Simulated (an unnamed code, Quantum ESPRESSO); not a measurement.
# Ni(100), 5 layers, one monolayer of C on top sites: vacuum level and surface dipole, part 6 of 12

Aim: the work function of each face of Ni(100), 5 layers, one monolayer of C on top sites, and how it moves with functional, pseudopotentials and boundary condition.

Quantum ESPRESSO 7.5; plane-wave DFT, PBE, GBRV ultrasoft pseudopotentials; geometry and cross-check by the unnamed code with PAW datasets.

So far. Step 10 (Ground state: open boundaries by the effective …): The upper level is 6.526 eV against 6.523 eV from the periodic run. Step 11 (Ground state, with startingpot = atomic): The message is a late symptom: the SCF loop had diverged, with an estimated accuracy of 3.16e+04 Ry in its last cycle.

## Step 12: SCF with pw.x

Level of this step: plane-wave DFT, revPBE, GBRV ultrasoft pseudopotentials made under PBE (Quantum ESPRESSO).

gbrv-revpbe.pre.in reads:

```
&control
  prefix = 'gbrv-revpbe.pre'
  outdir = './out'
  pseudo_dir = './pseudo'
  calculation = 'scf'
  tprnfor = .true.
/
&system
  ibrav = 0
  nat = 6
  ntyp = 2
  ecutwfc = 40
  ecutrho = 200
  input_dft = 'revpbe'
  occupations = 'smearing'
  smearing = 'mv'
  degauss = 0.02
  nspin = 2
  starting_magnetization(1) = 0.12
/
&electrons
  conv_thr = 1e-05
  mixing_beta = 0.4
  electron_maxstep = 120
  mixing_mode = 'local-TF'
/
ATOMIC_SPECIES
  Ni  58.6934  ni_pbe_v1.4.uspp.F.UPF
  C   12.0110  c_pbe_v1.2.uspp.F.UPF
CELL_PARAMETERS angstrom
  2.48901586980000 0.00000000000000 0.00000000000000
  0.00000000000000 2.48901586980000 0.00000000000000
  0.00000000000000 0.00000000000000 26.04000000000000
ATOMIC_POSITIONS crystal
  Ni  0.000000000000 0.000000000000 -0.168558319898
  Ni  0.500000000000 0.500000000000 -0.100969994298
  Ni  0.000000000000 0.000000000000 -0.033381668598
  Ni  0.500000000000 0.500000000000 0.033440695370
  Ni  -0.000000000000 0.000000000000 0.104249706540
  C   0.000000000000 0.000000000000 0.168558319898
K_POINTS automatic
  12 12 1 0 0 0
```

Command:

```console
> OMP_NUM_THREADS=1 mpirun -n 4 pw.x -nk 4 -in gbrv-revpbe.pre.in > gbrv-revpbe.pre.out
```

The log of the run:

```text
[banner, memory and clock lines left out]
Program PWSCF v.7.5 starts
[citation notice left out]

[...]
Message from routine setup:
[...]
bravais-lattice index     =            0
     lattice parameter (alat)  =       4.7036  a.u.
     unit-cell volume          =    1088.6616 (a.u.)^3
     number of atoms/cell      =            6
     number of atomic types    =            2
     number of electrons       =        94.00
     number of Kohn-Sham states=           56
     kinetic-energy cutoff     =      40.0000  Ry
     charge density cutoff     =     200.0000  Ry
     scf convergence threshold =      1.0E-05
     mixing beta               =       0.4000
     number of iterations used =            8  local-TF  mixing
     Exchange-correlation= REVPBE
                           (   1   4   4   4   0   0   0)

[...]
PseudoPot. # 1 for Ni read from file:
     ./pseudo/ni_pbe_v1.4.uspp.F.UPF
     Pseudo is Ultrasoft + core correction, Zval = 18.0
     Generated by new atomic code, or converted to UPF format
     Using radial grid of  865 points,  6 beta functions with:
                l(1) =   0
                l(2) =   0
                l(3) =   1
                l(4) =   1
                l(5) =   2
                l(6) =   2
     Q(r) pseudized with 10 coefficients,  rinner =    0.980   0.980   0.980
                                                       0.980   0.980

     PseudoPot. # 2 for C  read from file:
     ./pseudo/c_pbe_v1.2.uspp.F.UPF
     Pseudo is Ultrasoft + core correction, Zval =  4.0
     Generated by new atomic code, or converted to UPF format
     Using radial grid of  721 points,  4 beta functions with:
                l(1) =   0
                l(2) =   0
                l(3) =   1
                l(4) =   1
     Q(r) pseudized with  8 coefficients,  rinner =    1.100   1.100   1.100

     atomic species   valence    mass     pseudopotential
     Ni               18.00    58.69340     Ni( 1.00)
     C                 4.00    12.01100     C ( 1.00)

     Starting magnetic structure
     atomic species   magnetization
     Ni              0.120
     C               0.000

      8 Sym. Ops. (no inversion) found

[...]
number of k points=    28  Marzari-Vanderbilt smearing, width (Ry)=  0.0200
[...]
Dense  grid:    52065 G-vectors     FFT dimensions: (  24,  24, 225)

     Smooth grid:    37235 G-vectors     FFT dimensions: (  20,  20, 200)

     Check: negative core charge=   -0.000013
     Generating pointlists ...
     new r_m :   0.2775 (alat units)  1.3054 (a.u.) for type    1
     new r_m :   0.2775 (alat units)  1.3054 (a.u.) for type    2

     Initial potential from superposition of free atoms

     starting charge      84.0000, renormalised to      94.0000

     negative rho (up, down):  1.205E-03 9.430E-04
     Starting wfcs are   69 randomized atomic wfcs

     Self-consistent Calculation

     iteration #  1     ecut=    40.00 Ry     beta= 0.40
     Davidson diagonalization with overlap
     ethr =  1.00E-02,  avg # of iterations = 10.1

     negative rho (up, down):  1.941E-01 2.023E-01

     total energy              =   -1701.08767421 Ry
     estimated scf accuracy    <    1826.73807213 Ry

     total magnetization       =     2.08 Bohr mag/cell
     absolute magnetization    =     2.25 Bohr mag/cell

     iteration #  2     ecut=    40.00 Ry     beta= 0.40
[...]
negative rho (up, down):  1.849E-01 1.896E-01

[...]
total energy              =   -1721.03474897 Ry
     estimated scf accuracy    <     347.17082835 Ry

     total magnetization       =     0.74 Bohr mag/cell
     absolute magnetization    =     1.07 Bohr mag/cell

     iteration #  3     ecut=    40.00 Ry     beta= 0.40
[...]
negative rho (up, down):  1.292E-01 1.316E-01

[...]
total energy              =   -1727.85372110 Ry
     estimated scf accuracy    <      31.31442609 Ry

     total magnetization       =     2.78 Bohr mag/cell
     absolute magnetization    =     3.22 Bohr mag/cell

     iteration #  4     ecut=    40.00 Ry     beta= 0.40
[...]
negative rho (up, down):  1.110E-01 1.120E-01

[...]
total energy              =   -1728.14234117 Ry
     estimated scf accuracy    <      18.01938106 Ry

     total magnetization       =     1.88 Bohr mag/cell
     absolute magnetization    =     2.33 Bohr mag/cell

     iteration #  5     ecut=    40.00 Ry     beta= 0.40
[...]
negative rho (up, down):  9.413E-02 9.415E-02

[...]
total energy              =   -1727.79292141 Ry
     estimated scf accuracy    <      22.83365906 Ry

     total magnetization       =     1.36 Bohr mag/cell
     absolute magnetization    =     1.90 Bohr mag/cell

     iteration #  6     ecut=    40.00 Ry     beta= 0.40
[...]
negative rho (up, down):  8.969E-02 8.979E-02

[...]
total energy              =   -1728.25567892 Ry
     estimated scf accuracy    <       3.88160301 Ry

     total magnetization       =     2.65 Bohr mag/cell
     absolute magnetization    =     2.98 Bohr mag/cell

[...]
iteration # 30     ecut=    40.00 Ry     beta= 0.40
[...]
negative rho (up, down):  9.294E-04 9.445E-04

[...]
total energy              =   -1727.77417193 Ry
     estimated scf accuracy    <       0.00023910 Ry

     total magnetization       =     2.82 Bohr mag/cell
     absolute magnetization    =     3.29 Bohr mag/cell

     iteration # 31     ecut=    40.00 Ry     beta= 0.40
[...]
negative rho (up, down):  4.340E-04 4.734E-04

[...]
total energy              =   -1727.77420345 Ry
     estimated scf accuracy    <       0.00003399 Ry

     total magnetization       =     2.82 Bohr mag/cell
     absolute magnetization    =     3.29 Bohr mag/cell

     iteration # 32     ecut=    40.00 Ry     beta= 0.40
[...]
negative rho (up, down):  4.460E-04 5.046E-04

[...]
total energy              =   -1727.77423147 Ry
     estimated scf accuracy    <       0.00002546 Ry

     total magnetization       =     2.82 Bohr mag/cell
     absolute magnetization    =     3.29 Bohr mag/cell

     iteration # 33     ecut=    40.00 Ry     beta= 0.40
[...]
negative rho (up, down):  3.520E-04 4.152E-04

     Magnetic moment per site  (integrated on atomic sphere of radius R)
     atom   1 (R=0.278)  charge= 14.5304  magn=  0.7534
     atom   2 (R=0.278)  charge= 14.5098  magn=  0.7114
     atom   3 (R=0.278)  charge= 14.5105  magn=  0.6812
     atom   4 (R=0.278)  charge= 14.5201  magn=  0.6037
     atom   5 (R=0.278)  charge= 14.5243  magn=  0.0764
     atom   6 (R=0.278)  charge=  1.9791  magn=  0.0108

[...]
End of self-consistent calculation

 ------ SPIN UP ------------

          k = 0.0000 0.0000 0.0000 (  4687 PWs)   bands (ev):

  -100.8357-100.7435-100.7078-100.4582-100.3661 -61.8376 -61.1767 -61.0715
   -61.0542 -61.0542 -61.0094 -61.0094 -60.8598 -60.8598 -60.7922 -60.7922
   -60.7919 -60.7540 -60.7540 -60.6155  -9.0484  -5.5012  -4.1978  -2.5894
    -1.6731  -1.4883  -0.9717  -0.5381  -0.3880  -0.1132   0.3065   0.5766
     0.6710   0.6710   0.8810   0.8810   1.4009   1.4452   1.4452   1.5635
     1.7747   1.8261   2.0675   2.1102   2.1102   2.2372   2.3982   2.4825
     2.4825   2.5055   2.9321   4.6450   6.9707   6.9707   7.7960   8.4594

          k = 0.0000 0.0833 0.0000 (  4689 PWs)   bands (ev):

  -100.8350-100.7425-100.7073-100.4575-100.3654 -61.8369 -61.1752 -61.0798
   -61.0539 -61.0529 -61.0173 -61.0092 -60.8680 -60.8589 -60.8002 -60.7919
   -60.7898 -60.7613 -60.7535 -60.6149  -8.9329  -5.3248  -4.0363  -2.4482
    -1.5822  -1.3795  -0.9155  -0.4974  -0.3297  -0.0777   0.3213   0.5484
     0.6508   0.6954   0.8366   0.8850   1.1296   1.3935   1.4652   1.6899
     1.8158   1.8232   1.9277   1.9671   2.1104   2.2455   2.2809   2.3328
     2.4298   2.5336   3.3622   5.0762   6.5075   7.0198   7.9688   8.6261

[...]
the Fermi energy is     3.1244 ev

!    total energy              =   -1727.77423347 Ry
     estimated scf accuracy    <       0.00000141 Ry
     smearing contrib. (-TS)   =       0.00048733 Ry
     internal energy E=F+TS    =   -1727.77472081 Ry

     The total energy is F=E-TS. E is the sum of the following terms:
     one-electron contribution =  -18025.53572575 Ry
     hartree contribution      =    9023.59391516 Ry
     xc contribution           =    -181.28859577 Ry
     ewald contribution        =    7455.45568555 Ry

     total magnetization       =     2.82 Bohr mag/cell
     absolute magnetization    =     3.29 Bohr mag/cell

     convergence has been achieved in  33 iterations

     negative rho (up, down):  3.520E-04 4.152E-04

     Forces acting on atoms (cartesian axes, Ry/au):

     atom    1 type  1   force =     0.00000000    0.00000000    0.00874801
     atom    2 type  1   force =     0.00000000    0.00000000   -0.01492699
     atom    3 type  1   force =     0.00000000    0.00000000    0.00440135
     atom    4 type  1   force =     0.00000000    0.00000000   -0.00204558
     atom    5 type  1   force =     0.00000000    0.00000000   -0.00166763
     atom    6 type  2   force =     0.00000000    0.00000000    0.00549084

     Total force =     0.018863     Total SCF correction =     0.008574
     SCF correction compared to forces is large: reduce conv_thr to get better values

[...]
```

Read from the output:

```
free energy            : -23507.5660 eV
Fermi energy           : 3.124 eV
absolute magnetization : 3.29 μB
site moments           : 0.7534, 0.7114, 0.6812, 0.6037, 0.0764, 0.0108 μB
```

[end of part 6 of 12]

[Logs are printed without paths, hosts, clocks, repeated set-up lines and the standing remarks that a program may print on its own settings, such as how far it seeks lower states.]

[Hosts, paths, dates, database ids (printed as entryN), source tags and the programs' standing remarks are cut or masked in the printed files.]

[Maps of the electrostatic potential energy from the unnamed code leave out the sawtooth potential of an applied field or a dipole correction, so their vacuum need not be flat; planar profiles and work functions include it.]
